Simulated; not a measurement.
# Spin valve Rh(100) / 4 Fe(100) / 4 Rh(100) / 4 Fe(100) / Rh(100) and its spacer series, part 2 of 2

Aim: conductance with parallel and antiparallel films against the spacer's thickness, first Rh(100) / 4 Fe(100) / 4 Rh(100) / 4 Fe(100) / Rh(100).

unnamed code; plane-wave DFT, PBE, PAW files, collinear spin; ballistic transport by layer matching (Landauer), zero bias; PAW set soft_1.

So far, junction conductance per cell (G₀): step 2 (parallel, 4-layer spacer) 0.531; step 3 (other starting moments, alignment antiparallel) 0.338; step 6 (22 atoms, spacer layers 5) 0.512; step 7 (22 atoms, spacer layers 5, alignment antiparallel) 0.326.

In doubt: warnings of the run leave room for a lower electronic state (steps 2, 7, 11), so energies may not be the lowest and differences between runs may mislead.

### Step 8. Magnetoresistance, 5-layer spacer

This step: plane-wave DFT, PBE, PAW files, collinear spin; ballistic transport by layer matching (Landauer), zero bias; (parallel - antiparallel) / antiparallel conductance; PAW set soft_1.

This step gave:

| Quantity | Value |
| --- | --- |
| parallel | 5.48e14 |
| antiparallel | 3.49e14 |
| magnetoresistance | 57.12 % |

Parallel films pass 0.548 and antiparallel ones 0.349×10¹⁵ S/m², a magnetoresistance of 57 %: one spin passes both films easily only when they are parallel.

### Step 9. Coupling energy, 5-layer spacer

This step: plane-wave DFT, PBE, PAW files, collinear spin; ballistic transport by layer matching (Landauer), zero bias; (E parallel - E antiparallel) / 2A, printed in mJ/m^2; PAW set soft_1.

Numbers from this step:

* E parallel less E antiparallel: -0.007707 eV
* coupling of the two films: -8.537 mJ/m²

The parallel state lies lower, by 7.7 meV per cell.

### Step 10. Parallel, 6-layer spacer, spacer layers 6

The spacer grows to 6 layers, parallel moments first.

This step: plane-wave DFT, PBE, PAW files, collinear spin; ballistic transport by layer matching (Landauer), zero bias; PAW set soft_1.

System of this step: Rh(100) / 4 Fe(100) / 6 Rh(100) / 4 Fe(100) / Rh(100). The cell holds 22 atoms: 14 Rh and 8 Fe. Its edges and angles: a = 2.689 Å, b = 2.689 Å, c = 39.649 Å, α = 90.0°, β = 90.0°, γ = 90.0°. It derives from Rh and Fe. Regions: lead, 8 atoms (8 Rh); films, 14 atoms (8 Fe and 6 Rh). The structure is stacked along c, and the current runs across the ab planes.

Input file input.yaml:

```yaml
crystal:
  lattice:
    - [2.6891977995, 0.0, 0.0]
    - [0.0, 2.6891977995, 0.0]
    - [0.0, 0.0, 39.6494775762]
  atoms:
    - { symbol: Rh, position: [0.0, 0.0, 0.0239795089] }
    - { symbol: Rh, position: [0.5, 0.5, 0.0719385267] }
    - { symbol: Rh, position: [0.0, 0.0, 0.1198975444] }
    - { symbol: Rh, position: [0.5, 0.5, 0.1678565622] }
    - { symbol: Fe, position: [0.0, 0.0, 0.2123719306], spin: 3.0 }
    - { symbol: Fe, position: [0.5, 0.5, 0.2534436494], spin: 3.0 }
    - { symbol: Fe, position: [0.0, 0.0, 0.2945153683], spin: 3.0 }
    - { symbol: Fe, position: [0.5, 0.5, 0.3355870872], spin: 3.0 }
    - { symbol: Rh, position: [0.0, 0.0, 0.3801024556] }
    - { symbol: Rh, position: [0.5, 0.5, 0.4280614733] }
    - { symbol: Rh, position: [0.0, 0.0, 0.4760204911] }
    - { symbol: Rh, position: [0.5, 0.5, 0.5239795089] }
    - { symbol: Rh, position: [0.0, 0.0, 0.5719385267] }
    - { symbol: Rh, position: [0.5, 0.5, 0.6198975444] }
    - { symbol: Fe, position: [0.0, 0.0, 0.6644129128], spin: 3.0 }
    - { symbol: Fe, position: [0.5, 0.5, 0.7054846317], spin: 3.0 }
    - { symbol: Fe, position: [0.0, 0.0, 0.7465563506], spin: 3.0 }
    - { symbol: Fe, position: [0.5, 0.5, 0.7876280694], spin: 3.0 }
    - { symbol: Rh, position: [0.0, 0.0, 0.8321434378] }
    - { symbol: Rh, position: [0.5, 0.5, 0.8801024556] }
    - { symbol: Rh, position: [0.0, 0.0, 0.9280614733] }
    - { symbol: Rh, position: [0.5, 0.5, 0.9760204911] }
magnetization:
  spin_polarized: true
kpoints:
  mp_grid: { grid: [15, 15, 1] }
hamiltonian:
  xc: pbe
  pseudopotentials: { kind: paw, paw: { folder: soft_1 } }
scf:
  occupations: { method: fermi_dirac, width: 0.05 }
output:
  transmission:
    leads: [[0, 1]]
    kmesh: [24, 24]
    e_range: [-0.27, 0.27]
    de: 0.036
  write_potential: true
  write_density: true
  volumetric_format: npy
```

Run with:

```
dft run input.yaml --threads 8 --pin off --max-ram 15360MiB --backend cpu --events-out ev --progress --plain --runs-dir out
```

Elapsed: 3.6 min, on 8 threads of Intel Xeon at 2.70GHz, shared host; peak memory 4.8 GiB; 22 min of CPU time.

This step gave:

- free energy: -125484.5742 eV
- energy at zero smearing: -125484.4694 eV
- magnetization: 20.24 μB
- absolute magnetization: 22.39 μB
- step of the lead's potential: 10.7 meV
- lead conductance per cell: 2.168 G₀
- conductance of the junction: 5.34e14 S/m²
- junction conductance per cell: 0.4988 G₀
- estimated errors of the junction's conductance: 1.7, 1, 8.4, 94, 0.4 % (energy step, band edges, k-mesh, leads' steps, distance from neutral)
- area resistance that the stack adds (contact term taken off, spin by spin): 1.393 fΩ m²

Per spin. The transmission, zone mean by energy, zero at the Fermi level:

```csv
energy (eV),T up,T down
-0.270,0.752,0.309
-0.234,0.764,0.394
-0.198,0.745,0.352
-0.162,0.702,0.376
-0.126,0.705,0.360
-0.090,0.674,0.364
-0.054,0.635,0.381
-0.018,0.658,0.336
0.018,0.627,0.368
0.054,0.632,0.351
0.090,0.638,0.317
0.126,0.656,0.317
0.162,0.679,0.314
0.198,0.668,0.343
0.234,0.737,0.350
0.270,0.700,0.380
```

The conductance of the junction is 5.3e14 S/m², 53 % over the 3.5e14 S/m² of the last finished run. The estimate from the leads' steps, 94 %, is larger still.

### Step 11. Antiparallel, 6-layer spacer, spacer layers 6, alignment antiparallel

input.yaml, as its differences from that of step 10:

```diff
@@ -20,6 +20,6 @@
     - { symbol: Rh, position: [0.5, 0.5, 0.6198975444] }
-    - { symbol: Fe, position: [0.0, 0.0, 0.6644129128], spin: 3.0 }
-    - { symbol: Fe, position: [0.5, 0.5, 0.7054846317], spin: 3.0 }
-    - { symbol: Fe, position: [0.0, 0.0, 0.7465563506], spin: 3.0 }
-    - { symbol: Fe, position: [0.5, 0.5, 0.7876280694], spin: 3.0 }
+    - { symbol: Fe, position: [0.0, 0.0, 0.6644129128], spin: -3.0 }
+    - { symbol: Fe, position: [0.5, 0.5, 0.7054846317], spin: -3.0 }
+    - { symbol: Fe, position: [0.0, 0.0, 0.7465563506], spin: -3.0 }
+    - { symbol: Fe, position: [0.5, 0.5, 0.7876280694], spin: -3.0 }
     - { symbol: Rh, position: [0.0, 0.0, 0.8321434378] }
```

The job ended after 5.2 min (8 threads; peak memory 5.1 GiB).

Numbers from this step:

```yaml
free_energy: -125484.5691 eV
energy_at_zero_smearing: -125484.4627 eV
absolute_magnetization: 22.46 μB
step_of_the_lead_s_potential: 12.1 meV
lead_conductance_per_cell: 2.167 G₀
conductance_of_the_junction: 3.45e14 S/m²
junction_conductance_per_cell: 0.3221 G₀
estimated_errors_of_the_junction_s_conductance: 0.2, 0.2, 18.2, 18.9, 0.8 % (energy step, band edges, k-mesh, leads' steps, distance from neutral)
area_resistance_that_the_stack_adds_contact_term_taken_off_spin_by_spin: 2.468 fΩ m²
```

Per spin. The transmission, zone mean by energy, zero at the Fermi level:

```csv
energy (eV),T up,T down
-0.270,0.301,0.302
-0.234,0.291,0.291
-0.198,0.331,0.330
-0.162,0.301,0.301
-0.126,0.337,0.337
-0.090,0.349,0.349
-0.054,0.342,0.346
-0.018,0.328,0.327
0.018,0.296,0.296
0.054,0.284,0.285
0.090,0.335,0.331
0.126,0.306,0.306
0.162,0.320,0.320
0.198,0.327,0.327
0.234,0.342,0.348
0.270,0.328,0.330
```

The conductance of the junction is 3.5e14 S/m², 35 % under the 5.3e14 S/m² of the last finished run.

### Step 12. The ladder

Times are for 8 threads of Intel Xeon at 2.70GHz, shared host. Results by setting:

```csv
no.,spacer layers,alignment,conductance of the junction (S/m²),magnetization (μB),time,memory (GiB)
1,4,parallel,5.68e14,20.42,4.5 min,4.0
2,4,antiparallel,3.62e14,1.79e-9,5 min,4.3
3,5,parallel,5.48e14,20.21,4.1 min,4.8
4,5,antiparallel,3.49e14,1.62e-7,5 min,5.1
5,6,parallel,5.34e14,20.24,3.6 min,4.8
6,6,antiparallel,3.45e14,-1.51e-8,5.2 min,5.1
```

### Step 13. Magnetoresistance, 6-layer spacer

This step: plane-wave DFT, PBE, PAW files, collinear spin; ballistic transport by layer matching (Landauer), zero bias; (parallel - antiparallel) / antiparallel conductance; PAW set soft_1.

This step gave:

| Quantity | Value |
| --- | --- |
| parallel | 5.34e14 |
| antiparallel | 3.45e14 |
| magnetoresistance | 54.88 % |

Parallel films pass 0.534 and antiparallel ones 0.345×10¹⁵ S/m², a magnetoresistance of 55 %: one spin passes both films easily only when they are parallel.

### Step 14. Coupling energy, 6-layer spacer

This step: plane-wave DFT, PBE, PAW files, collinear spin; ballistic transport by layer matching (Landauer), zero bias; (E parallel - E antiparallel) / 2A, printed in mJ/m^2; PAW set soft_1.

Numbers from this step:

```yaml
e_parallel_less_e_antiparallel: -0.006706 eV
coupling_of_the_two_films: -7.428 mJ/m²
```

The parallel state lies lower, by 6.7 meV per cell.

### Step 15. Magnetoresistance against the spacer

This step: plane-wave DFT, PBE, PAW files, collinear spin; ballistic transport by layer matching (Landauer), zero bias; against the spacer's thickness; PAW set soft_1.

Table of magnetoresistance by spacer:

```csv
spacer (layers),magnetoresistance (%)
4.000,56.9
5.000,57.1
6.000,54.9
```

### Step 16. Coupling against the spacer

Table of coupling of the two films by spacer:

```csv
spacer (layers),coupling of the two films (mJ/m²)
4.000,27.6
5.000,-8.54
6.000,-7.43
```

### Step 17. What came out

* magnetoresistance, 4 spacer layers: 56.9 %
* magnetoresistance, 5 spacer layers: 57.1 %
* magnetoresistance, 6 spacer layers: 54.9 %
* E parallel less E antiparallel, 4 spacer layers: 24.9 meV
* E parallel less E antiparallel, 5 spacer layers: -7.71 meV
* E parallel less E antiparallel, 6 spacer layers: -6.71 meV

The ballistic magnetoresistance lies between 55 and 57 % over these spacers. The energy difference changes sign 1 time along the series. Oscillations are known from such multilayers, but so few spacers, one k-point along the stack and the coupling across the lead don't show one. The cell repeats, so the films also couple across the lead, and with one k-point along the stack and this mesh differences under about 1 meV aren't converged. Interfaces are ideal and not relaxed. One magnetic start was tried for each arrangement, and the two spins conduct in parallel without mixing. The program's error estimates for the conductances, leads' steps apart, run from 7.9 to 18 %. The program's estimate of the error from the leads' steps alone runs to 3106 %, although the steps are small; only longer leads would test it. Fe(100) is compressed by 6.2 % in plane to fit Rh(100), at its own atomic volume.

[Logs are printed without paths, hosts, clocks, repeated set-up lines and the standing remarks that a program may print on its own settings, such as how far it seeks lower states.]

[Hosts, paths, dates, database ids (printed as entryN), source tags and the programs' standing remarks are cut or masked in the printed files.]
